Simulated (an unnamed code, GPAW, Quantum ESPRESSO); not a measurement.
# Zr3Ti5H8 (Ti on 62 % of the Zr sites, one arrangement): spectral function in the small cell's zone, part 7 of 7

Wanted: the spectral function A(k,E) of Zr3Ti5H8 (Ti on 62 % of the Zr sites, one arrangement) along the parent's path.

unnamed code, Quantum ESPRESSO 7.5 and GPAW 26.7.0; DFT, PBEsol, plane-wave PAW, default files, scalar-relativistic (the session's first sound run).

So far. Step 3 (Unfolding onto the small cell): The largest force component on a free atom is 0.008 eV/Å, so the atoms are at rest for these settings too. At the Fermi level the DOS is 8.95 states/eV a cell, and on the broadened curves Ti 3d holds 64 % of the total there. Step 4 (Quantum ESPRESSO: self-consistent run): The run ends at a pressure of -1.48 GPa, with forces up to 0.014 eV/Å.

The structure was built from a prototype and need not be the compound's stable phase.

### 9. GPAW with atomic orbitals

This step: DFT, PBEsol, PAW datasets of GPAW, numerical atomic orbitals (LCAO), scalar-relativistic (GPAW 26.7.0).

An atomic-orbital basis pays off in large cells; this run shows what it costs in accuracy.

Contents of run.py:

```python
import json
import numpy as np
from ase import Atoms
from ase.parallel import paropen
from gpaw import GPAW, PW, FermiDirac, Mixer, MixerDif, setup_paths

setup_paths.insert(0, '.')
atoms = Atoms(['Ti', 'Ti', 'Ti', 'Zr', 'Ti', 'Ti', 'Zr', 'Zr', 'H', 'H', 'H', 'H', 'H', 'H', 'H', 'H'],
              cell=[[6.11646, 0.0, 0.0], [0.0, 6.11646, 0.0], [-3.05823, -3.05823, 4.710588]],
              scaled_positions=[[0.5, 0.25, 0.5], [0.5, 0.75, 0.5], [0.0, 0.25, 0.5], [0.0, 0.75, 0.5], [0.0, 0.25, 0.0], [0.0, 0.75, 0.0], [0.5, 0.25, 0.0], [0.5, 0.75, 0.0], [0.125069, 0.125143, 0.250286], [0.133172, 0.619602, 0.239203], [0.637122, 0.137168, 0.274336], [0.616685, 0.631426, 0.262852], [0.362878, 0.362832, 0.725664], [0.383315, 0.868574, 0.737148], [0.874931, 0.374857, 0.749714], [0.866828, 0.880398, 0.760797]],
              pbc=(True, True, True))
params = dict(mode='lcao',
              xc='PBEsol',
              kpts={'size': (6, 6, 6), 'gamma': True},
              occupations=FermiDirac(0.05),
              nbands=-18,
              maxiter=200,
              txt='gs.txt',
              basis='dzp',
              h=0.2)
atoms.calc = calc = GPAW(**params)
atoms.get_potential_energy()
ef = calc.get_fermi_level()
nk, ns = len(calc.get_ibz_k_points()), calc.get_number_of_spins()
out = dict(free=atoms.get_potential_energy(force_consistent=True), ef=ef, nel=calc.get_number_of_electrons(), cell=atoms.cell[:], frac=atoms.get_scaled_positions(wrap=False),
           eig=[[calc.get_eigenvalues(k, s) for k in range(nk)] for s in range(ns)], forces=atoms.get_forces(apply_constraint=False))
out['site_potential'] = calc.get_atomic_electrostatic_potentials()
dos = calc.dos(shift_fermi_level=False)
e = ef + np.arange(-30, 12, 0.05)
out['e'], out['dos'] = e - ef, dos.raw_dos(e, width=0.1)
kpts = [[0.0, 0.0, 0.0], [0.0, 0.125, -0.0625], [0.0, 0.25, -0.125], [0.0, 0.375, -0.1875], ..., [-0.125, 0.0, -0.4375]]  # list cut here
bands = calc.fixed_density(kpts=kpts, symmetry='off', txt='bands.txt')
out['band_e'] = [[bands.get_eigenvalues(k, s) for k in range(len(kpts))] for s in range(ns)]
bands.write('bands.gpw', mode='all')
with paropen('out.json', 'w') as f:
    json.dump(out, f, default=lambda a: a.tolist())
```

Started as:

```console
> gpaw-setup -f PBEsol Ti > setup.log
> gpaw-setup -f PBEsol Zr > setup.log
> gpaw-setup -f PBEsol H > setup.log
> OMP_NUM_THREADS=1 mpirun -n 4 gpaw python run.py > run.log
```

Numbers of over 12 decimals in the logs are rounded to 6 here.

Output:

```text
__  _  _
 | _ |_)|_||  |
 |__||  | ||/\| - 26.7.0

units:  Angstrom and eV
cores:  4
OpenMP: True

Versions:

Paths:

Git-hashes:

OMP_NUM_THREADS: 1

Environment variables:
  GPAW_CPUPY:          False
  GPAW_DEBUG:          False
  GPAW_MPI_BACKEND:    cgpaw
  GPAW_MPI_OPTIONS:    None
  GPAW_NO_C_EXTENSION: False
  GPAW_NO_GPU_MPI:     False
  GPAW_TRACE:          False
  GPAW_USE_GPUS:       False

Input parameters:
  mode=LCAO(),
  basis={'default': 'dzp'},
  h=0.2,
  kpts=MonkhorstPack(size=(6, 6, 6), gamma=True),
  maxiter=200,
  nbands=-18,
  occupations=Occupations(name='fermi-dirac', width=0.05, fixmagmom=False),
  xc=XC(name='PBEsol')

                    H
             H
         ZrH    TiH
             H      H
       Ti    TiTi    Zr
           H      H
            Ti     Zr

Atoms  # Å, Bohr magnetons
|    | symbol |         x |         y |        z |    initial magnetic moments |
|----|--------|-----------|-----------|----------|-----------------------------|
|  0 |     Ti |  1.529115 |  0.000000 | 2.355294 | ( 0.0000,  0.0000,  0.0000) |
|  1 |     Ti |  1.529115 |  3.058230 | 2.355294 | ( 0.0000,  0.0000,  0.0000) |
|  2 |     Ti | -1.529115 |  0.000000 | 2.355294 | ( 0.0000,  0.0000,  0.0000) |
|  3 |     Zr | -1.529115 |  3.058230 | 2.355294 | ( 0.0000,  0.0000,  0.0000) |
[...]
|  6 |     Zr |  3.058230 |  1.529115 | 0.000000 | ( 0.0000,  0.0000,  0.0000) |
|  7 |     Zr |  3.058230 |  4.587345 | 0.000000 | ( 0.0000,  0.0000,  0.0000) |
|  8 |      H | -0.000453 |  0.000000 | 1.178994 | ( 0.0000,  0.0000,  0.0000) |
|  9 |      H |  0.083003 |  3.058233 | 1.126787 | ( 0.0000,  0.0000,  0.0000) |
| 10 |      H |  3.057949 | -0.000000 | 1.292284 | ( 0.0000,  0.0000,  0.0000) |
[...]
Unit cell  # Å
| periodic |         x |         y |        z |  lengths |     angles |
|----------|-----------|-----------|----------|----------|------------|
|      yes |  6.116460 |  0.000000 | 0.000000 | 6.116460 | 118.569667 |
|      yes |  0.000000 |  6.116460 | 0.000000 | 6.116460 | 118.569667 |
|      yes | -3.058230 | -3.058230 | 4.710588 | 6.394934 |  90.000000 |

Number of symmetries: 1
Symmetry operations  # r_c * U_cc + t_c -> r_c
|   | kind |            matrix            |
|---|------|------------------------------|
| 0 |  E   |  1, 0, 0,  0, 1, 0,  0, 0, 1 |

BZ-sampling:
  Number of BZ points: 216
  Number of IBZ points: 112

  Monkhorst-Pack size: [6, 6, 6]
  Monkhorst-Pack shift: [0.083333, 0.083333, 0.083333]

K-points  # in reciprocal-cell coordinates
|     |                                coordinates |     weight |
|-----|--------------------------------------------|------------|
|   0 | (  0.00000000,   0.00000000,   0.00000000) | 0.00462963 |
[...]
LCAO basis set for H:
      Name: dzp
      File: H.dzp.basis.gz
      Number of radial functions: 3
      Number of spherical harmonics: 5
        l=0, rc=6.4219 Bohr: 1s-sz confined orbital
        l=0, rc=3.6094 Bohr: 1s-dz split-valence wave
        l=1, rc=6.4219 Bohr: p-type Gaussian polarization
      Number of RI-basis functions 0

Reference energy: -409600.246183  # eV

eigensolver:
  <gpaw.new.lcao.eigensolver.LCAOEigensolver object at 0x5b6a23934ef0>
density mixing:
  MSR1-Mixer
  Pratt-step length: 0.05
  Maximum mixing coefficient: 0.75
  Old densities: 10
  SVD Regularization: 0.005
  Good broyden scale: 1.0
  Trust region scale: 1.0
  Backstep threshold: 4.0
  History deletion threshold: 6.0
  Fourier metric: weight=20.0, sigma=0.015

occupation numbers:
  Fermi-Dirac:
    width: 0.0500  # eV

FastPoissonSolver using
    Stencil: 12*3+1=37 point O(h^6) finite-difference Laplacian
    FFT axes: [np.int64(0), np.int64(1), np.int64(2)]
    FST axes: []

xc functional:
  name: PBEsol with 2 nearest neighbor stencil
interpolation: tri-quintic # 5. degree polynomial

convergence criteria:
- Maximum [total energy] change in last 3 cyles: 0.0005 eV / valence electron
- Maximum integral of absolute [dens]ity change: 0.0001 electrons / valence electron
- Maximum integral of absolute [eigenst]ate change: 4e-08 eV^2 / valence electron
maximum number of iterations: 200

SCF iterations
|iter     |      energy | eigst |  dens |
|---------|-------------|-------|-------|
|iter:   1|  -96.081384 |      c|       |
|iter:   2|  -94.514215 |      c| -1.08 |
|iter:   3|  -91.176661 |      c| -1.13 |
|iter:   4|  -91.422996 |      c| -1.41 |
|iter:   5|  -90.463367 |      c| -1.42 |
|iter:   6|  -90.553081 |      c| -1.87 |
|iter:   7|  -90.451562 |      c| -1.77 |
|iter:   8|  -90.437901 |      c| -2.05 |
|iter:   9|  -90.438012c|      c| -2.65 |
|iter:  10|  -90.438408c|      c| -3.15 |
|iter:  11|  -90.437979c|      c| -3.01 |
|iter:  12|  -90.437942c|      c| -3.50 |
|iter:  13|  -90.437932c|      c| -3.90 |
|iter:  14|  -90.437937c|      c| -4.07c|

Converged in 14 steps
Energy contributions relative to reference atoms: (reference = -409600.246183)

Energy contributions:
  Kinetic:          79.489657
  Coulomb:         -82.742006
  Zero:              1.590412
  External:          0.000000
  Xc:              -88.738319
  Entropy:          -0.075363
  Spinorbit:         0.000000
  ----------------------------
  Free energy:     -90.475619
  Extrapolated:    -90.437937

dipole moment: (-39.056134, 42.535892, -64.416434)  # |e|*Ang

Fermi level: 8.109
Eigenvalues  # (at kpt = [0.000, 0.000, 0.000])
| band index |      eig [eV] | occ [0-2] |
|------------|---------------|-----------|
|          0 |       -48.684 |     2.000 |
|        ... |               |           |
|         41 |         5.344 |     2.000 |
|         42 |         5.389 |     2.000 |
[...]
|         56 |         8.673 |     0.000 |
|        ... |               |           |
|         69 |        11.155 |     0.000 |

No gap
No difference between direct/indirect transitions
```

The run was cut off at its time limit.

### 10. What came out

| Item | Value |
| --- | --- |
| least gap of the main run, on its meshes and path | under 0.05 eV or none |
| weight of the stored levels near the edges (6 eV each way at most) held by levels of under half a state | 29 %, in 15.2 levels a point |
| strongest listed peak within 13 eV of the zero, at 1486.7 eV | 1.9 eV binding, mostly Zr 4d |
| strongest listed peak within 13 eV of the zero, at 21.2 eV | 1.3 eV binding, mostly Zr 4d |
| Ti 3d centre of the filled part | -1.94 eV (2.9 states an atom) |

In words: In Zr3Ti5H8 (Ti on 62 % of the Zr sites, one arrangement), 42 % of the unfolded weight of the stored levels near the edges (6 eV each way at most) lies in levels of weight 0.8 or more, which follow one band of the small cell, and 29 % in levels under 0.5; close or degenerate levels can share a band's weight without a visible splitting, and the cell has no clear gap on its mesh. At 21.2 eV the valence spectrum has its highest listed peaks within 10.8 eV at 0.3 eV (Zr 4d), 1.3 eV (Zr 4d), 5.0 eV (H 1s), 5.8 eV (H 1s) and 6.8 eV (H 1s). At 1486.7 eV the valence spectrum has its highest listed peaks within 13 eV at 0.4 eV (Zr 4d), 1.9 eV (Zr 4d) and 7.0 eV (mixed, Zr 4d leading), and the deeper Zr 4p line at 26.5 eV is higher still (without the spin–orbit splitting that a measurement shows). The shell named is the one with most of the intensity, cross sections included, not always the one with most states there. Over the 12 levels in this table, those of QE differ from the unnamed code's by 0.001 eV on average and 0.005 eV at most, matching each to the nearest level within 0.3 eV. Over the 12 levels in this table, those of GPAW differ from the unnamed code's by 0.003 eV on average and 0.008 eV at most, matching each to the nearest level within 0.3 eV. Point labels of the unfolded spectra are those of the small cell's ideal zone; band tables of other cells use their own zones, and a strained cell shifts the points a little. One cell of 16 atoms and one direction of each star were sampled; over many such cells the split levels would merge into broadened bands.

[Logs are printed without paths, hosts, clocks, repeated set-up lines and the standing remarks that a program may print on its own settings, such as how far it seeks lower states.]

[Hosts, paths, dates, database ids (printed as entryN), source tags and the programs' standing remarks are cut or masked in the printed files.]

[Maps of the electrostatic potential energy from the unnamed code leave out the sawtooth potential of an applied field or a dipole correction, so their vacuum need not be flat; work functions include it.]
